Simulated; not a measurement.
**I on Pd(111): change of the work function**

Wanted: Δφ(θ) for I/Pd(111), starting from the hcp site.

Calculated with an electronic-structure code; plane-wave DFT, PBE, built-in PAW.

### Step 1. Set-up

The cell holds 4 atoms: 4 Pd. Cell: a = 2.751 Å, b = 2.751 Å, c = 24.738 Å, α = 90.0°, β = 90.0°, γ = 60.0°. Vacuum lies along c.

### Step 2. The clean slab

The bare slab comes first, as the zero from which every change is counted. The two lowest layers are held at bulk places and the upper ones relax. The dipole correction removes the false field that a one-sided slab makes across the periodic vacuum, so each face gets a flat vacuum level of its own.

Input file input.yaml:

```yaml
crystal:
  lattice:
    - [2.7506453788, 0.0, 0.0]
    - [1.3753226894, 2.3821287749, 0.0]
    - [0.0, 0.0, 24.7376776414]
  atoms:
    - { symbol: Pd, position: [0.0, 0.0, 0.3638174986] }
    - { symbol: Pd, position: [0.3333333333, 0.3333333333, 0.4546058329] }
    - { symbol: Pd, position: [0.6666666667, 0.6666666667, 0.5453941671] }
    - { symbol: Pd, position: [0.0, 0.0, 0.6361825014] }
kpoints:
  mp_grid: { grid: [12, 12, 1] }
hamiltonian:
  xc: pbe
scf:
  occupations: { method: fermi_dirac, width: 0.1 }
  convergence: { dr2_threshold: 1.0e-08 }
efield:
  axis: 3
  dipole_correction: true
  ramp_position: 0.97
  ramp_width: 0.06
relax:
  f_tol: 0.02
  max_steps: 60
  constraints: [{ sites: [0, 1] }]
output:
  write_potential: true
  write_density: true
  volumetric_format: npy
```

On the command line:

```
dft run input.yaml --threads 4 --pin off --max-ram 12288MiB --backend cpu --events-out ev --progress --plain --runs-dir out
```

Numbers of over 12 decimals in the logs are rounded to 6 here.

The program printed:

```text
Engine: dft, aarch64-unknown-linux-gnu
Pseudopotentials: kind: paw
Pseudopotential: Pd, paw, valence charge 18, recommended cutoff 420 eV (normal), Pd.paw
Functional definition: PBE
  parameter kappa = 0.804
  parameter beta = 0.066725
  exchange = pbe_x(kappa = kappa, mu = beta*pi^2/3)
  correlation = pbe_c(beta = beta)
Crystal: 4 atoms, lattice volume = 162.091 Å³
Basis set: ecut = 420 eV, 3173 PW (Γ), exchange–correlation on 40×40×360 points (8 copies of the dense FFT grid, shifted against one another)
Bands: 44, of which v1, the nominal top of the filled ones, is band 36 counted from 1 (35 counted from 0)
Symmetry: 6 space group operations
k-points: 19 of 144 (time reversal used)
Non-local potential: Pd, projectors of the file, l = 0: 2, l = 1: 2, l = 2: 2, l = 3: 1
PAW form: soft (Blöchl's): semilocal exchange-correlation on the pseudo side does not see the compensation charge
PAW one-centre angular grid: Pd, 590 points (default); XC on 64 Gauss nodes
Initial density: superposition of atomic densities (neutral atoms: chi_scale 0, normalization atom), corrected by the library's trained network
Initial wavefunctions: pseudopotential atomic-orbital guess
Functional: x = pbe(κ = 0.804, μ = 0.219515), c = pbe(β = 0.066725)
SCF iter   1: F=—  HF=-27890.455168 eV  |F-HF|=—  |Δ(HF+E_count)|=         —  Δρ=1.07e-2  dr2=1.28e0  ethr=1.77e-3  p=0.000 e·Å  D=6.33e-14 V/Å  ΔV_dip=-0.00 eV  dr2_dipole=3.98e-8  V_vac-E_F(+/−)=4.91/4.91 eV  ⟨swp⟩=8.8  Hψ=3801  notcnv=0  defer=5
efield: sawtooth ramp at fractional position 0.9700 (set: `efield.ramp_position`, or a place that a band, a saddle search or an elastic batch's reference lends), width 0.0600; the density the first Hamiltonian is built on has a dipole p = 0.000 e·Å; the dipole correction subtracts the counter field D = 6.33e-14 V/Å, which shifts the + side's vacuum level by -0.00 eV against the − side's; the planar-averaged density in the ramp window peaks in size at 1.0e-5 e/Å³
preconditioner: auto → LDOS  [metal: Δε(μ)=0.013 eV  Ē_g=7.392 eV  σ=0.100 eV  W_gap=0.03  n_scr=18 (ndim 8)  ℏωp=18.4 eV  f_vac=0.591  D(μ)=8.60/eV (n_scr^D=102)  β→1.0]
SCF iter   2: F=—  HF=-27890.433596 eV  |F-HF|=—  |Δ(HF+E_count)|=   2.16e-2  Δρ=7.31e-3  dr2=1.75e-1  ethr=1.77e-3  p=0.000 e·Å  D=1.46e-6 V/Å  ΔV_dip=-0.00 eV  dr2_dipole=8.34e-8  V_vac-E_F(+/−)=5.24/5.24 eV  ⟨swp⟩=2.3  Hψ=1056  notcnv=0  defer=19
SCF iter   3: F=—  HF=-27890.425873 eV  |F-HF|=—  |Δ(HF+E_count)|=   7.72e-3  Δρ=2.98e-3  dr2=1.13e-1  ethr=2.44e-4  p=-0.000 e·Å  D=-3.12e-6 V/Å  ΔV_dip=0.00 eV  dr2_dipole=6.87e-8  V_vac-E_F(+/−)=5.17/5.17 eV  ⟨swp⟩=2.2  Hψ=1106  notcnv=0  defer=23
SCF iter   4: F=—  HF=-27890.422750 eV  |F-HF|=—  |Δ(HF+E_count)|=   3.12e-3  Δρ=6.69e-4  dr2=1.33e-3  ethr=1.57e-4  p=-0.000 e·Å  D=-9.11e-6 V/Å  ΔV_dip=0.00 eV  dr2_dipole=1.17e-8  V_vac-E_F(+/−)=5.25/5.25 eV  ⟨swp⟩=1.6  Hψ=832  notcnv=0  defer=23
SCF iter   5: F=—  HF=-27890.423193 eV  |F-HF|=—  |Δ(HF+E_count)|=   4.43e-4  Δρ=1.74e-4  dr2=5.12e-5  ethr=1.85e-6  p=-0.000 e·Å  D=-1.21e-6 V/Å  ΔV_dip=0.00 eV  dr2_dipole=2.43e-10  V_vac-E_F(+/−)=5.25/5.25 eV  ⟨swp⟩=2.1  Hψ=1258  notcnv=0  defer=23
SCF iter   6: F=—  HF=-27890.423233 eV  |F-HF|=—  |Δ(HF+E_count)|=   3.95e-5  Δρ=4.92e-5  dr2=8.06e-6  ethr=7.11e-8  p=-0.000 e·Å  D=-9.74e-7 V/Å  ΔV_dip=0.00 eV  dr2_dipole=6.60e-11  V_vac-E_F(+/−)=5.24/5.24 eV  ⟨swp⟩=2.5  Hψ=1397  notcnv=0  defer=23
SCF iter   7: F=—  HF=-27890.423234 eV  |F-HF|=—  |Δ(HF+E_count)|=   1.15e-6  Δρ=1.81e-5  dr2=4.03e-7  ethr=1.12e-8  p=-0.000 e·Å  D=-6.48e-7 V/Å  ΔV_dip=0.00 eV  dr2_dipole=1.00e-11  V_vac-E_F(+/−)=5.24/5.24 eV  ⟨swp⟩=3.2  Hψ=1510  notcnv=0  defer=20
SCF iter   8: F=—  HF=-27890.423235 eV  |F-HF|=—  |Δ(HF+E_count)|=   1.67e-6  Δρ=6.07e-6  dr2=5.44e-8  ethr=5.59e-10  p=-0.000 e·Å  D=-2.98e-7 V/Å  ΔV_dip=0.00 eV  dr2_dipole=2.98e-13  V_vac-E_F(+/−)=5.24/5.24 eV  ⟨swp⟩=2.6  Hψ=1458  notcnv=0  defer=20
SCF iter   9: F=-27890.423236 eV  HF=-27890.423236 eV  |F-HF|=1.10e-8  |Δ(HF+E_count)|=   2.61e-7  Δρ=1.39e-6  dr2=5.24e-9  ethr=1.39e-11  p=-0.000 e·Å  D=-1.17e-7 V/Å  ΔV_dip=0.00 eV  dr2_dipole=1.01e-13  V_vac-E_F(+/−)=5.24/5.24 eV  ⟨swp⟩=9.9  Hψ=5869  notcnv=0
SCF 1 converged in 9 iterations: F = -27890.423236 eV  dr2 = 5.24e-9
  greatest PAW one-centre occupation: 0.999 electrons in one spin orbital (limit 2), on the Pd atom at site 3 (counted from 0), in its partial waves of l = 0
relax step   1: F+E_penalty+E_count = -27890.42323570 eV  Δ(F+E_penalty+E_count) = +0.000e0 eV  max|allowed force component| = 3.166e-1 eV/Å  Δτ_max = 0.0000 Å  (9 SCF iters, accepted)
Initial density: handed on by an earlier stage of this run
Initial wavefunctions: those handed on with the density
iter 1 solved again at ethr=2.12e-4 eV; its pass at ethr=3.10e-3 eV (dr2=1.53e-1 eV) is discarded
SCF iter   1: F=—  HF=-27890.473008 eV  |F-HF|=—  |Δ(HF+E_count)|=         —  Δρ=1.03e-2  dr2=1.69e-1  ethr=2.12e-4  p=-0.000 e·Å  D=-1.13e-6 V/Å  ΔV_dip=0.00 eV  dr2_dipole=2.24e-3  V_vac-E_F(+/−)=5.27/5.27 eV  ⟨swp⟩=1.9  Hψ=3276  notcnv=0  defer=23
efield: sawtooth ramp at fractional position 0.9700 (set: `efield.ramp_position`, or a place that a band, a saddle search or an elastic batch's reference lends), width 0.0600; the density the first Hamiltonian is built on has a dipole p = -0.000 e·Å; the dipole correction subtracts the counter field D = -1.13e-6 V/Å, which shifts the + side's vacuum level by +0.00 eV against the − side's; the planar-averaged density in the ramp window peaks in size at 5.9e-6 e/Å³
preconditioner: auto → LDOS  [metal: Δε(μ)=0.027 eV  Ē_g=7.480 eV  σ=0.100 eV  W_gap=0.07  n_scr=18 (ndim 8)  ℏωp=18.4 eV  f_vac=0.586  D(μ)=8.63/eV (n_scr^D=102)  β→1.0]
SCF iter   2: F=—  HF=-27890.485252 eV  |F-HF|=—  |Δ(HF+E_count)|=   1.22e-2  Δρ=8.04e-3  dr2=2.31e-1  ethr=2.12e-4  p=0.009 e·Å  D=1.02e-2 V/Å  ΔV_dip=-0.25 eV  dr2_dipole=2.06e-2  V_vac-E_F(+/−)=5.00/5.25 eV  ⟨swp⟩=3.1  Hψ=1628  notcnv=0  defer=23
SCF iter   3: F=—  HF=-27890.436922 eV  |F-HF|=—  |Δ(HF+E_count)|=   4.83e-2  Δρ=1.43e-3  dr2=7.38e-3  ethr=2.12e-4  p=-0.000 e·Å  D=-2.15e-5 V/Å  ΔV_dip=0.00 eV  dr2_dipole=1.42e-3  V_vac-E_F(+/−)=5.26/5.25 eV  ⟨swp⟩=2.2  Hψ=1432  notcnv=0  defer=23
SCF iter   4: F=—  HF=-27890.436362 eV  |F-HF|=—  |Δ(HF+E_count)|=   5.60e-4  Δρ=7.26e-4  dr2=1.35e-3  ethr=1.03e-5  p=-0.000 e·Å  D=-2.56e-4 V/Å  ΔV_dip=0.01 eV  dr2_dipole=1.69e-4  V_vac-E_F(+/−)=5.26/5.25 eV  ⟨swp⟩=2.6  Hψ=1517  notcnv=0  defer=23
[...]
SCF iter   9: F=—  HF=-27890.436094 eV  |F-HF|=—  |Δ(HF+E_count)|=   1.66e-6  Δρ=6.83e-6  dr2=2.04e-7  ethr=3.69e-9  p=-0.001 e·Å  D=-1.18e-3 V/Å  ΔV_dip=0.03 eV  dr2_dipole=1.91e-9  V_vac-E_F(+/−)=5.28/5.25 eV  ⟨swp⟩=1.6  Hψ=936  notcnv=0  defer=23
SCF iter  10: F=—  HF=-27890.436094 eV  |F-HF|=—  |Δ(HF+E_count)|=   1.41e-7  Δρ=2.36e-6  dr2=2.45e-8  ethr=2.83e-10  p=-0.001 e·Å  D=-1.18e-3 V/Å  ΔV_dip=0.03 eV  dr2_dipole=5.00e-10  V_vac-E_F(+/−)=5.28/5.25 eV  ⟨swp⟩=1.9  Hψ=1008  notcnv=0  defer=23
SCF iter  11: F=-27890.436094 eV  HF=-27890.436094 eV  |F-HF|=3.60e-9  |Δ(HF+E_count)|=   2.10e-8  Δρ=9.21e-7  dr2=4.42e-9  ethr=1.39e-11  p=-0.001 e·Å  D=-1.17e-3 V/Å  ΔV_dip=0.03 eV  dr2_dipole=6.45e-12  V_vac-E_F(+/−)=5.28/5.25 eV  ⟨swp⟩=9.1  Hψ=5455  notcnv=0
SCF 2 converged in 11 iterations: F = -27890.436094 eV  dr2 = 4.42e-9
  greatest PAW one-centre occupation: 0.999 electrons in one spin orbital (limit 2), on the Pd atom at site 0 (counted from 0), in its partial waves of l = 0
relax step   2: F+E_penalty+E_count = -27890.43609399 eV  Δ(F+E_penalty+E_count) = -1.286e-2 eV  max|allowed force component| = 1.195e-1 eV/Å  Δτ_max = 0.1491 Å  (11 SCF iters, accepted)
SCF iter   1: F=—  HF=-27890.441862 eV  |F-HF|=—  |Δ(HF+E_count)|=         —  Δρ=3.46e-3  dr2=5.32e-2  ethr=1.86e-4  p=-0.001 e·Å  D=-1.17e-3 V/Å  ΔV_dip=0.03 eV  dr2_dipole=1.25e-2  V_vac-E_F(+/−)=5.27/5.24 eV  ⟨swp⟩=3.7  Hψ=1882  notcnv=0  defer=23
efield: sawtooth ramp at fractional position 0.9700 (set: `efield.ramp_position`, or a place that a band, a saddle search or an elastic batch's reference lends), width 0.0600; the density the first Hamiltonian is built on has a dipole p = -0.001 e·Å; the dipole correction subtracts the counter field D = -1.17e-3 V/Å, which shifts the + side's vacuum level by +0.03 eV against the − side's; the planar-averaged density in the ramp window peaks in size at 4.1e-6 e/Å³
preconditioner: auto → LDOS  [metal: Δε(μ)=0.005 eV  Ē_g=7.445 eV  σ=0.100 eV  W_gap=0.01  n_scr=18 (ndim 8)  ℏωp=18.4 eV  f_vac=0.586  D(μ)=8.75/eV (n_scr^D=102)  β→1.0]
SCF iter   2: F=—  HF=-27890.442574 eV  |F-HF|=—  |Δ(HF+E_count)|=   7.12e-4  Δρ=2.46e-3  dr2=2.49e-2  ethr=7.39e-5  p=-0.004 e·Å  D=-4.16e-3 V/Å  ΔV_dip=0.10 eV  dr2_dipole=3.71e-3  V_vac-E_F(+/−)=5.35/5.25 eV  ⟨swp⟩=2.0  Hψ=1476  notcnv=0  defer=23
SCF iter   3: F=—  HF=-27890.438246 eV  |F-HF|=—  |Δ(HF+E_count)|=   4.33e-3  Δρ=5.40e-4  dr2=2.62e-3  ethr=3.45e-5  p=-0.001 e·Å  D=-7.90e-4 V/Å  ΔV_dip=0.02 eV  dr2_dipole=6.99e-4  V_vac-E_F(+/−)=5.27/5.25 eV  ⟨swp⟩=2.0  Hψ=1237  notcnv=0  defer=23
SCF iter   4: F=—  HF=-27890.438154 eV  |F-HF|=—  |Δ(HF+E_count)|=   9.19e-5  Δρ=2.67e-4  dr2=2.39e-4  ethr=3.64e-6  p=-0.001 e·Å  D=-8.37e-4 V/Å  ΔV_dip=0.02 eV  dr2_dipole=2.30e-5  V_vac-E_F(+/−)=5.27/5.25 eV  ⟨swp⟩=2.1  Hψ=1201  notcnv=0  defer=23
SCF iter   5: F=—  HF=-27890.438115 eV  |F-HF|=—  |Δ(HF+E_count)|=   3.93e-5  Δρ=6.91e-5  dr2=2.80e-5  ethr=3.32e-7  p=-0.001 e·Å  D=-7.61e-4 V/Å  ΔV_dip=0.02 eV  dr2_dipole=4.25e-6  V_vac-E_F(+/−)=5.27/5.25 eV  ⟨swp⟩=2.0  Hψ=1164  notcnv=0  defer=23
SCF iter   6: F=—  HF=-27890.438114 eV  |F-HF|=—  |Δ(HF+E_count)|=   9.50e-7  Δρ=3.89e-5  dr2=5.54e-6  ethr=3.89e-8  p=-0.001 e·Å  D=-7.43e-4 V/Å  ΔV_dip=0.02 eV  dr2_dipole=8.65e-8  V_vac-E_F(+/−)=5.27/5.25 eV  ⟨swp⟩=2.1  Hψ=1071  notcnv=0  defer=23
SCF iter   7: F=—  HF=-27890.438111 eV  |F-HF|=—  |Δ(HF+E_count)|=   3.36e-6  Δρ=2.05e-5  dr2=2.14e-6  ethr=7.70e-9  p=-0.001 e·Å  D=-7.64e-4 V/Å  ΔV_dip=0.02 eV  dr2_dipole=1.72e-12  V_vac-E_F(+/−)=5.27/5.25 eV  ⟨swp⟩=1.5  Hψ=905  notcnv=0  defer=23
SCF iter   8: F=—  HF=-27890.438111 eV  |F-HF|=—  |Δ(HF+E_count)|=   1.22e-7  Δρ=8.82e-6  dr2=3.83e-7  ethr=2.97e-9  p=-0.001 e·Å  D=-7.82e-4 V/Å  ΔV_dip=0.02 eV  dr2_dipole=8.94e-11  V_vac-E_F(+/−)=5.27/5.25 eV  ⟨swp⟩=1.6  Hψ=876  notcnv=0  defer=23
SCF iter   9: F=—  HF=-27890.438111 eV  |F-HF|=—  |Δ(HF+E_count)|=   1.20e-7  Δρ=2.88e-6  dr2=3.25e-8  ethr=5.32e-10  p=-0.001 e·Å  D=-7.82e-4 V/Å  ΔV_dip=0.02 eV  dr2_dipole=1.32e-10  V_vac-E_F(+/−)=5.27/5.25 eV  ⟨swp⟩=1.4  Hψ=891  notcnv=0  defer=23
SCF iter  10: F=-27890.438111 eV  HF=-27890.438111 eV  |F-HF|=9.09e-9  |Δ(HF+E_count)|=   6.31e-8  Δρ=1.12e-6  dr2=4.80e-9  ethr=1.39e-11  p=-0.001 e·Å  D=-7.77e-4 V/Å  ΔV_dip=0.02 eV  dr2_dipole=2.32e-11  V_vac-E_F(+/−)=5.27/5.25 eV  ⟨swp⟩=9.2  Hψ=5451  notcnv=0
SCF 3 converged in 10 iterations: F = -27890.438111 eV  dr2 = 4.80e-9
relax step   3: F+E_penalty+E_count = -27890.43811104 eV  Δ(F+E_penalty+E_count) = -2.017e-3 eV  max|allowed force component| = 1.002e-2 eV/Å  Δτ_max = 0.0431 Å  (10 SCF iters, accepted)
NSCF: frozen V_eff on 19 k-points
the band table was solved once a step of the walk had ended and its energy, with any forces and stress, was formed, with the checks that follow a solve (4651 applications of the Hamiltonian). They found nothing against the state; the energy, forces and stress were not computed again (output.eigenvalues in the input reference)
WARN: The input density's exchange-correlation potential varies sharply where the density is thin. Do not read a vacuum level from v_tot or v_xc, or from such a field of the output density. On a cell that repeats whose density bears no net charge and no dipole along the vacuum's axis use v_es (v_loc + v_h of the components); under efield.dipole_correction with no amplitude use v_es + v_field, which holds any external [...]
SCF converged after 10 iterations
Free energy (F): -27890.438111 eV
Harris-Foulkes:  -27890.438111 eV  (|F-HF|=9.09e-9)
Internal energy: -27890.160758 eV  (E = F + TS)
E sigma→0 (E₀):  -27890.299434 eV
Entropy (-TS):   -0.277353 eV (-69.338 meV/atom)
Fermi energy:    3.865219 eV
Dipole field:    D = -0.000784 V/Å  (p = -0.000703 e·Å, saw-weighted, corrected)
Work function:   Φ+ = 5.2682 eV   Φ− = 5.2488 eV
Levels:          The Fermi level and band energies are counted from a zero that moves with the ramp; work functions are not
--- Per-component energies (eV) ---
  E_band       = -1676.700701
  E_kinetic    = 2053.458324
  E_local      = -127765.328557  (includes V_loc(G=0)·N_el)
  E_nonlocal   = 869.748791
  E_hartree    = 62664.014762
  E_xc         = -672.789627
  E_vxc        = -843.766960  (∫ρ·V_xc dr)
  E_paw        = -15001.631602  (= ΣΔE_a)
  E_vpaw       = -1318.850886  (= ΣTr[D̂ρ^β])
  E_aug_tail   = 0.000881  (compensation charges beyond the density's cutoff)
  E_efield     = 0.000000  (sawtooth field / dipole correction)
  E_vefield    = 0.002175  (∫n·V_field dr)
  E_ewald      = 49962.366270
  E_smearing   = -0.277353  (= −TS)
  E_closure    = -0.000000  (closes the sum)
  Σ components = -27890.438111   (vs F -27890.438111, Δ=0.00e0)
--- Forces (eV/Å), atoms counted from 1 ---
  atom   1  Pd     0.00000000    -0.00000000    -0.31322260
  atom   2  Pd    -0.00000000    -0.00000000     0.30972277
  atom   3  Pd     0.00000000     0.00000000    -0.00649868
  atom   4  Pd     0.00000000     0.00000000     0.01001665
  max |Σ_I F_I| component: 1.81e-5 eV/Å
--- Band table (eV; the first three rows and the last of 19) ---
  k-point 0: bands = [... 32 lower, 2.6989, 2.9476, 2.9476, 3.4679, 3.4679, 3.7710, 3.7710, 4.2819, ... 4 higher]
  k-point 1: bands = [... 32 lower, 2.6192, 2.9508, 2.9602, 3.1225, 3.4642, 3.5262, 3.7785, 4.8762, ... 4 higher]
  k-point 2: bands = [... 32 lower, 2.5130, 2.5291, 2.9094, 2.9320, 3.4494, 3.7948, 4.0102, 5.8227, ... 4 higher]
  k-point 18: bands = [... 32 lower, 3.3435, 3.5770, 3.6104, 3.6222, 10.1875, 10.3728, 10.3815, 11.0947, ... 4 higher]
--- Relaxed structure (3 steps of the walk, 3 accepted, 0 SCFs on fresh bases) ---
  F+E_penalty+E_count = -27890.43811104 eV   max|allowed force component| = 1.002e-2 eV/Å
  atoms:
    - { symbol: Pd, position: [0.0, 0.0, 0.3638174986] }
    - { symbol: Pd, position: [0.333333, 0.333333, 0.454606] }
    - { symbol: Pd, position: [0.666667, 0.666667, 0.547339] }
    - { symbol: Pd, position: [0, 0, 0.640465] }
```

It took 10 s on 4 threads of Arm Neoverse V1, shared host; peak memory 0.49 GiB; 40 s of CPU time.

The steps of the relaxation:

| step | energy less that of the first step (eV) | largest force component (eV/Å) |
| --- | --- | --- |
| 1 | 0.0000 | 0.3166 |
| 2 | -0.0129 | 0.1195 |
| 3 | -0.0149 | 0.0100 |

Forces are held to the 6 operations that the run works with; a distortion that breaks them can't arise in this run.

The atoms that moved most (Å):

| atom | dx | dy | dz | length |
| --- | --- | --- | --- | --- |
| Pd4 | 0.000 | 0.000 | 0.106 | 0.106 |
| Pd3 | 0.000 | 0.000 | 0.048 | 0.048 |

Final coordinates:

```xyz
4
Lattice="2.7506 0.0000 0.0000 1.3753 2.3821 0.0000 0.0000 0.0000 24.7377" Properties=species:S:1:pos:R:3
Pd    0.0000    0.0000    9.0000
Pd    1.3753    0.7940   11.2459
Pd    2.7506    1.5881   13.5399
Pd    0.0000    0.0000   15.8436
```

This step gave:

```
energy at zero smearing   : -27890.2994 eV
work function, upper face : 5.268 eV
dipole along the normal   : -7.03e-4 e·Å
```

Running mean over 2.246 Å of the planar mean; the ramp of the sawtooth is left out. Electron's electrostatic potential energy less the Fermi level against z:

z (Å), electron's electrostatic potential energy less the Fermi level (eV) and a bar from the least value:
```
        4       5.25 ##############################
        5       5.25 ##############################
        6       5.19 ##############################
        7       4.40 ############################
        8      -3.11 ############
        9      -8.25 #
       10      -8.48 
       11      -8.56 
       12      -8.24 #
       13      -8.35 
       14      -8.28 #
       15      -7.94 #
       16      -8.01 #
       17      -1.45 ###############
       18       4.73 #############################
       19       5.23 ##############################
       20       5.27 ##############################
       21       5.27 ##############################
```

The relaxation took 3 steps and lowered the energy by 0.015 eV; the largest force on the free atoms ends at 0.010 eV/Å.

The work function of the upper face is 5.27 eV.

[end of part 1 of 5]

[Logs are printed without paths, hosts, clocks, repeated set-up lines and the standing remarks that a program may print on its own settings, such as how far it seeks lower states.]

[Hosts, paths, dates, database ids (printed as entryN), source tags and the programs' standing remarks are cut or masked in the printed files.]

[Maps of the electrostatic potential energy from the program leave out the sawtooth potential of an applied field or a dipole correction, so their vacuum need not be flat; planar profiles and work functions include it.]
